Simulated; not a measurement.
# Stretching the linear Cr chain

Does stretching change the magnetism or the channel count of the linear Cr chain?

Program: an electronic-structure code. Level of theory: DFT LDA, plane waves, PAW; relaxation of a chain's period, in the first sound run; inputs show where later runs differ. Results are calculated unless marked as measured.

Most raw output is cut from this account.

## Step 1: The starting structure

The cell holds 1 atom: 1 Cr. Its edges and angles: a = 7.500 Å, b = 7.500 Å, c = 2.585 Å, α = 90.0°, β = 90.0°, γ = 90.0°. Vacuum lies along a and b. The structure's axis is c.

## Step 2: Relaxation of atoms and period

Band widths follow the bond lengths, so the chain is relaxed first. The atoms and the third cell vector are free; the box across stays fixed as vacuum. Moments are seeded so that a magnetic state can form if it lies lower. A Fermi-Dirac smearing is set since the result may be a metal. The pressure printed is a third of the stress's trace over the whole box, vacuum included; only the stress along the axis is relaxed.

The input, input.yaml:

```yaml
crystal:
  lattice:
    - [7.5, 0.0, 0.0]
    - [0.0, 7.5, 0.0]
    - [0.0, 0.0, 2.5854]
  atoms:
    - { symbol: Cr, position: [0.5, 0.5, 0.0], spin: 5.0 }
magnetization:
  spin_polarized: true
kpoints:
  mp_grid: { grid: [1, 1, 31] }
scf:
  occupations: { method: fermi_dirac, width: 0.05 }
hamiltonian:
  xc: lda
relax:
  cell: { fix: [a, b, alpha, beta, gamma] }
  max_steps: 60
```

Started as:

```sh
$ dft run input.yaml --threads 4 --pin off --max-ram 8192MiB --backend cpu --events-out ev --progress --plain --runs-dir out
```

Elapsed: 6 s, on 4 threads of Arm Neoverse V1, shared host; peak memory 0.39 GiB.

Relaxation path:

```
step  energy less that of the first step (eV)  largest force component (eV/Å)  pressure (GPa)  volume (Å³)
   1                                   0.0000                          0.0000            0.27       145.43
   2                                  -0.0152                          0.0000            0.03       148.36
   3                                  -0.0188                          0.0000           -0.12       150.50
   4                                  -0.0189                          0.0000           -0.14       150.84
  5*                                  -0.0195                          0.0000           -0.13       150.84
```

Relaxation steps marked * repeat the geometry before them on a plane-wave basis chosen anew for their cell, so energy and pressure can jump there.

```
cell as run  before  after  change
      c (Å)   2.585  2.682  +3.7 %
```

Final coordinates:

```cif
data_structure
_symmetry_space_group_name_H-M 'P 1'
_symmetry_Int_Tables_number 1
_cell_length_a 7.5000
_cell_length_b 7.5000
_cell_length_c 2.6816
_cell_angle_alpha 90.000
_cell_angle_beta 90.000
_cell_angle_gamma 90.000
_cell_volume 150.84
loop_
_atom_site_label
_atom_site_type_symbol
_atom_site_fract_x
_atom_site_fract_y
_atom_site_fract_z
_atom_site_occupancy
Cr1 Cr 0.50000 0.50000 0.00000 1
```

Numbers from this step:

```yaml
energy_at_zero_smearing: -3318.5280 eV
total_moment: 5.045 μB
absolute_moment: 5.046 μB
cell_length_along_the_wire: 2.682 Å
```

Site moment by atom:

```
atom  site moment (μB)
 Cr1              4.09
```

The cell's length comes to 2.682 Å with an absolute moment of 5.05 μB a cell.

## Step 3: The chain at a fixed length, period over the relaxed period 0.88, k-mesh 1×1×34

This step: DFT LDA, plane waves, PAW; channels and complex bands of a perfect chain.

The period is set to 0.88 times the relaxed one: shorter bonds widen the bands.

The cell differs from the one that the last finished run ended in (c 2.682 → 2.360 Å).

input.yaml, the sections that differ from step 2:

```yaml
crystal:
  lattice:
    - [7.5, 0.0, 0.0]
    - [0.0, 7.5, 0.0]
    - [0.0, 0.0, 2.3597920459]
  atoms:
    - { symbol: Cr, position: [0.5, 0.5, 0.0], spin: 4.09 }
kpoints:
  mp_grid: { grid: [1, 1, 34] }
output:
  transmission:
    e_range: [-2, 2]
    de: 0.035
    kmesh: [1, 1]
    reduced_basis: true
    leads: [[0, 0]]
  stress: true
# magnetization, scf, hamiltonian: as in step 2
# relax: removed
```

Run time: 21 s. Hardware: 4 threads; peak memory 0.45 GiB; 71 s of CPU time.

This step gave:

```yaml
energy_at_zero_smearing: -3318.2500 eV
total_moment: 4.979 μB
absolute_moment: 4.979 μB
channels_at_the_energy_nearest_the_fermi_level_spin_up: 3
channels_at_the_energy_nearest_the_fermi_level_spin_down: 1
conductance_of_the_lead_as_this_run_defines_it: 2.007 G₀
band_gap: 0 eV
```

Table of open channels of the lead by energy, zero at the Fermi level:

```
energy (eV)  spin up  spin down
     -2.000        4          1
     -1.895        4          1
     -1.790        4          1
     -1.685        4          1
     -1.615        5          1
     -1.510        6          1
     -1.405        6          1
     -1.300        6          1
     -1.195        6          1
     -1.090        6          1
     -0.985        6          1
     -0.915        6          1
     -0.810        6          1
     -0.705        4          1
     -0.600        4          1
     -0.495        4          1
     -0.390        4          1
     -0.285        4          1
     -0.215        4          1
     -0.110        3          1
     -0.005        3          1
      0.100        3          1
      0.205        3          4
      0.310        1          4
      0.415        1          4
      0.485        1          4
      0.590        1          4
      0.695        1          4
      0.800        1          4
      0.905        3          4
      1.010        3          4
      1.115        3          4
      1.185        3          4
      1.290        3          4
      1.395        3          4
      1.500        3          4
      1.605        3          5
      1.710        3          6
      1.815        3          6
      1.885        3          6
```

Site moment by atom:

```
atom  site moment (μB)
 Cr1              3.73
```

At the computed energy nearest the Fermi level there are 3 spin-up and 1 spin-down channels, and the thermal average gives 2.01 G₀.

## Step 4: At a set period, period over the relaxed period 0.92, k-mesh 1×1×33

The period is set to 0.92 times the relaxed one: shorter bonds widen the bands.

The cell differs from the one that the last finished run ended in (c 2.360 → 2.467 Å).

Edit input.yaml of step 3 so:

```diff
@@ -4,3 +4,3 @@
     - [0.0, 7.5, 0.0]
-    - [0.0, 0.0, 2.3597920459]
+    - [0.0, 0.0, 2.4670553207]
   atoms:
@@ -10,3 +10,3 @@
 kpoints:
-  mp_grid: { grid: [1, 1, 34] }
+  mp_grid: { grid: [1, 1, 33] }
 scf:
```

Elapsed: 28 s, on 4 threads; peak memory 0.53 GiB.

At the computed energy nearest the Fermi level there are 3 spin-up and 1 spin-down channels, and the thermal average gives 2.00 G₀.

## Step 5: At a set period, period over the relaxed period 0.96, k-mesh 1×1×32

The period is set to 0.96 times the relaxed one: shorter bonds widen the bands.

The cell differs from the one that the last finished run ended in (c 2.467 → 2.574 Å).

Edit input.yaml of step 4 so:

```diff
@@ -4,3 +4,3 @@
     - [0.0, 7.5, 0.0]
-    - [0.0, 0.0, 2.4670553207]
+    - [0.0, 0.0, 2.5743185955]
   atoms:
@@ -10,3 +10,3 @@
 kpoints:
-  mp_grid: { grid: [1, 1, 33] }
+  mp_grid: { grid: [1, 1, 32] }
 scf:
```

Wall time 27 s (4 threads); peak memory 0.52 GiB; 96 s of CPU time.

At the computed energy nearest the Fermi level there are 3 spin-up and 1 spin-down channels, and the thermal average gives 2.00 G₀.

## Step 6: At a set period, period over the relaxed period 1, k-mesh 1×1×30

The period is set to 1.0 times the relaxed one, as the point of reference.

Edit input.yaml of step 5 so:

```diff
@@ -4,3 +4,3 @@
     - [0.0, 7.5, 0.0]
-    - [0.0, 0.0, 2.5743185955]
+    - [0.0, 0.0, 2.6815818703]
   atoms:
@@ -10,3 +10,3 @@
 kpoints:
-  mp_grid: { grid: [1, 1, 32] }
+  mp_grid: { grid: [1, 1, 30] }
 scf:
```

Elapsed: 21 s, on 4 threads; peak memory 0.47 GiB.

At the computed energy nearest the Fermi level there are 3 spin-up and 1 spin-down channels, and the thermal average gives 1.98 G₀.

## Step 7: The chain at a fixed length, period over the relaxed period 1.04, k-mesh 1×1×29

The period is set to 1.04 times the relaxed one: longer bonds narrow the bands.

The cell differs from the one that the last finished run ended in (c 2.682 → 2.789 Å).

Edit input.yaml of step 6 so:

```diff
@@ -4,3 +4,3 @@
     - [0.0, 7.5, 0.0]
-    - [0.0, 0.0, 2.6815818703]
+    - [0.0, 0.0, 2.7888451451]
   atoms:
@@ -10,3 +10,3 @@
 kpoints:
-  mp_grid: { grid: [1, 1, 30] }
+  mp_grid: { grid: [1, 1, 29] }
 scf:
```

Wall time 19 s (4 threads); peak memory 0.46 GiB.

At the computed energy nearest the Fermi level there are 3 spin-up and 1 spin-down channels, and the thermal average gives 1.94 G₀. The change of length costs 0.016 eV a cell and leaves an absolute moment of 5.09 μB a cell.

Between step 3 and this run (period over the relaxed period 1.04 and k-mesh 1×1×29) the value for the conductance of the lead as this run defines it moves from 2.01 G₀ to 1.94 G₀ (-3 %).

## Step 8: At a set period, period over the relaxed period 1.08, k-mesh 1×1×28

The period is set to 1.08 times the relaxed one: longer bonds narrow the bands.

The cell differs from the one that the last finished run ended in (c 2.789 → 2.896 Å).

Edit input.yaml of step 7 so:

```diff
@@ -4,3 +4,3 @@
     - [0.0, 7.5, 0.0]
-    - [0.0, 0.0, 2.7888451451]
+    - [0.0, 0.0, 2.8961084199]
   atoms:
@@ -10,3 +10,3 @@
 kpoints:
-  mp_grid: { grid: [1, 1, 29] }
+  mp_grid: { grid: [1, 1, 28] }
 scf:
```

Run time: 15 s. Hardware: 4 threads; peak memory 0.41 GiB.

At the computed energy nearest the Fermi level there are 3 spin-up and 1 spin-down channels, and the thermal average gives 1.91 G₀. The change of length costs 0.064 eV a cell and leaves an absolute moment of 5.10 μB a cell.

Between step 3 and this run (period over the relaxed period 1.08 and k-mesh 1×1×28) the value for the conductance of the lead as this run defines it moves from 2.01 G₀ to 1.91 G₀ (-5 %).

## Step 9: The chain at a fixed length, period over the relaxed period 1.13, k-mesh 1×1×27

The period is set to 1.13 times the relaxed one: longer bonds narrow the bands.

The cell differs from the one that the last finished run ended in (c 2.896 → 3.030 Å).

Edit input.yaml of step 8 so:

```diff
@@ -4,3 +4,3 @@
     - [0.0, 7.5, 0.0]
-    - [0.0, 0.0, 2.8961084199]
+    - [0.0, 0.0, 3.0301875134]
   atoms:
@@ -10,3 +10,3 @@
 kpoints:
-  mp_grid: { grid: [1, 1, 28] }
+  mp_grid: { grid: [1, 1, 27] }
 scf:
```

It took 15 s on 4 threads; peak memory 0.42 GiB.

At the computed energy nearest the Fermi level there are 3 spin-up and 1 spin-down channels, and the thermal average gives 1.71 G₀. The change of length costs 0.144 eV a cell and leaves an absolute moment of 5.14 μB a cell.

Between step 3 and this run (period over the relaxed period 1.13 and k-mesh 1×1×27) the value for the conductance of the lead as this run defines it moves from 2.01 G₀ to 1.71 G₀ (-15 %).

## Step 10: The chain at a fixed length, period over the relaxed period 1.2, k-mesh 1×1×25

The period is set to 1.2 times the relaxed one: longer bonds narrow the bands.

The cell differs from the one that the last finished run ended in (c 3.030 → 3.218 Å).

Edit input.yaml of step 9 so:

```diff
@@ -4,3 +4,3 @@
     - [0.0, 7.5, 0.0]
-    - [0.0, 0.0, 3.0301875134]
+    - [0.0, 0.0, 3.2178982444]
   atoms:
@@ -10,3 +10,3 @@
 kpoints:
-  mp_grid: { grid: [1, 1, 27] }
+  mp_grid: { grid: [1, 1, 25] }
 scf:
```

Wall time 14 s (4 threads); peak memory 0.42 GiB; 49 s of CPU time.

At the computed energy nearest the Fermi level there are 3 spin-up and 1 spin-down channels, and the thermal average gives 1.45 G₀. The change of length costs 0.277 eV a cell and leaves an absolute moment of 5.22 μB a cell.

Between step 3 and this run (period over the relaxed period 1.2 and k-mesh 1×1×25) the value for the conductance of the lead as this run defines it moves from 2.01 G₀ to 1.45 G₀ (-28 %).

## Step 11: At a set period, period over the relaxed period 1.3, k-mesh 1×1×23

The period is set to 1.3 times the relaxed one: longer bonds narrow the bands.

The cell differs from the one that the last finished run ended in (c 3.218 → 3.486 Å).

Edit input.yaml of step 10 so:

```diff
@@ -4,3 +4,3 @@
     - [0.0, 7.5, 0.0]
-    - [0.0, 0.0, 3.2178982444]
+    - [0.0, 0.0, 3.4860564314]
   atoms:
@@ -10,3 +10,3 @@
 kpoints:
-  mp_grid: { grid: [1, 1, 25] }
+  mp_grid: { grid: [1, 1, 23] }
 scf:
```

Run time: 17 s. Hardware: 4 threads; peak memory 0.42 GiB.

Open channels of the lead against energy, zero at the Fermi level:

```
energy (eV)  spin up  spin down
      -2.00        1          0
      -1.90        1          0
      -1.79        1          0
      -1.69        1          0
      -1.58        1          0
      -1.48        1          0
      -1.37        1          0
      -1.23        1          0
      -1.12        1          0
      -1.02        1          0
      -0.92        1          0
      -0.81        1          0
      -0.70        1          0
      -0.60        3          0
      -0.49        4          0
      -0.39        4          1
      -0.28        6          1
      -0.18        3          1
      -0.07        3          1
      -0.01        1          1
       0.07        1          1
       0.17        1          1
       0.28        1          1
       0.38        1          1
       0.48        1          1
       0.59        1          1
       0.69        1          1
       0.80        1          1
       0.91        1          1
       1.01        1          1
       1.11        1          1
       1.22        1          1
       1.36        1          1
       1.47        0          1
       1.57        0          1
       1.68        0          1
       1.78        1          1
       1.89        1          1
       1.99        1          1
```

At the computed energy nearest the Fermi level there are 1 spin-up and 1 spin-down channels, and the thermal average gives 1.09 G₀. The change of length costs 0.467 eV a cell and leaves an absolute moment of 5.31 μB a cell.

## Step 12: The series together

Times are for 4 threads of Arm Neoverse V1, shared host. The runs compared:

```
no.  period over the relaxed period  conductance of the lead as this run defines it (G₀)  absolute moment (μB)  energy at zero smearing less the lowest (eV)  time  memory (GiB)
  1                            0.88                                                2.007                 4.979                                        0.2783  21 s          0.45
  2                            0.92                                                2.000                 5.014                                        0.1068  28 s          0.53
  3                            0.96                                                1.995                 5.054                                       0.02113  27 s          0.52
  4                               1                                                1.983                 5.028                                             0  21 s          0.47
  5                            1.04                                                1.945                 5.088                                       0.01568  19 s          0.46
  6                            1.08                                                1.910                 5.097                                       0.06370  15 s          0.41
  7                            1.13                                                1.708                 5.137                                        0.1443  15 s          0.42
  8                             1.2                                                1.453                 5.224                                        0.2766  14 s          0.42
  9                             1.3                                                1.088                 5.313                                        0.4673  17 s          0.42
```

## Step 13: The same system on other settings

This step: DFT LDA, plane waves, PAW; channels and complex bands of a perfect chain; changed: hamiltonian.hubbard = {"sites": [{"species": "Cr", "l": "d", "u_eff": 40.0}]}, scf.max_iter = 50.

The input of the run at the relaxed period is made doubtful on purpose.

input.yaml, the sections that differ from step 11:

```yaml
crystal:
  lattice:
    - [7.5, 0.0, 0.0]
    - [0.0, 7.5, 0.0]
    - [0.0, 0.0, 2.6815818703]
  atoms:
    - { symbol: Cr, position: [0.5, 0.5, 0.0], spin: 4.09 }
kpoints:
  mp_grid: { grid: [1, 1, 30] }
scf:
  occupations: { method: fermi_dirac, width: 0.05 }
  max_iter: 50
hamiltonian:
  xc: lda
  hubbard: { sites: [{ species: Cr, l: d, u_eff: 40.0 }] }
# magnetization, output: as in step 11
```

The job ended after 0.12 s (4 threads; peak memory 0.08 GiB).

The program refused the input before any cycle.

The program's message: “Error: inconsistent input (output.transmission.reduced_basis, hamiltonian.hubbard): a run with a Hubbard term is solved on all plane waves alone: leave reduced_basis out”

The change that led to it: hamiltonian.hubbard.

## Step 14: Outcome

```json
{
 "relaxed cell length": "2.682 Å",
 "conductance at period × 0.88": "2.01 G₀",
 "conductance at period × 1.0": "1.98 G₀",
 "conductance at period × 1.13": "1.71 G₀",
 "conductance at period × 1.3": "1.09 G₀",
 "absolute moment at period × 0.88": "4.98 μB",
 "absolute moment at period × 1.0": "5.03 μB",
 "absolute moment at period × 1.3": "5.31 μB"
}
```

The moment is 4.98 μB at the shortest period and 5.31 μB at the longest, as longer bonds narrow the bands. The conductance goes from 2.01 G₀ at the shortest period to 1.09 G₀ at the longest, while the magnetic state changes too. Transport is coherent and elastic here: the atoms are frozen, so scattering by vibrations plays no part. No search over magnetic orders was made; another may lie lower. One term of the program's error estimate for a conductance, of a junction or of the perfect wire, reaches 19 % in this session. For the perfect chain only parallel moments were started; its antiparallel and spiral orders were not tested. Conductances of a perfect chain off the multiples of half a G0 come from band edges within the thermal window; the square box also splits pairs of bands that an isolated chain keeps degenerate, which moves such edges. The lead's cell of one atom keeps the chain straight and evenly spaced; a zigzag or dimerised form may lie lower.

[Logs are printed without paths, hosts, clocks, repeated set-up lines and the standing remarks that a program may print on its own settings, such as how far it seeks lower states.]

[Hosts, paths, dates, database ids (printed as entryN), source tags and the programs' standing remarks are cut or masked in the printed files.]
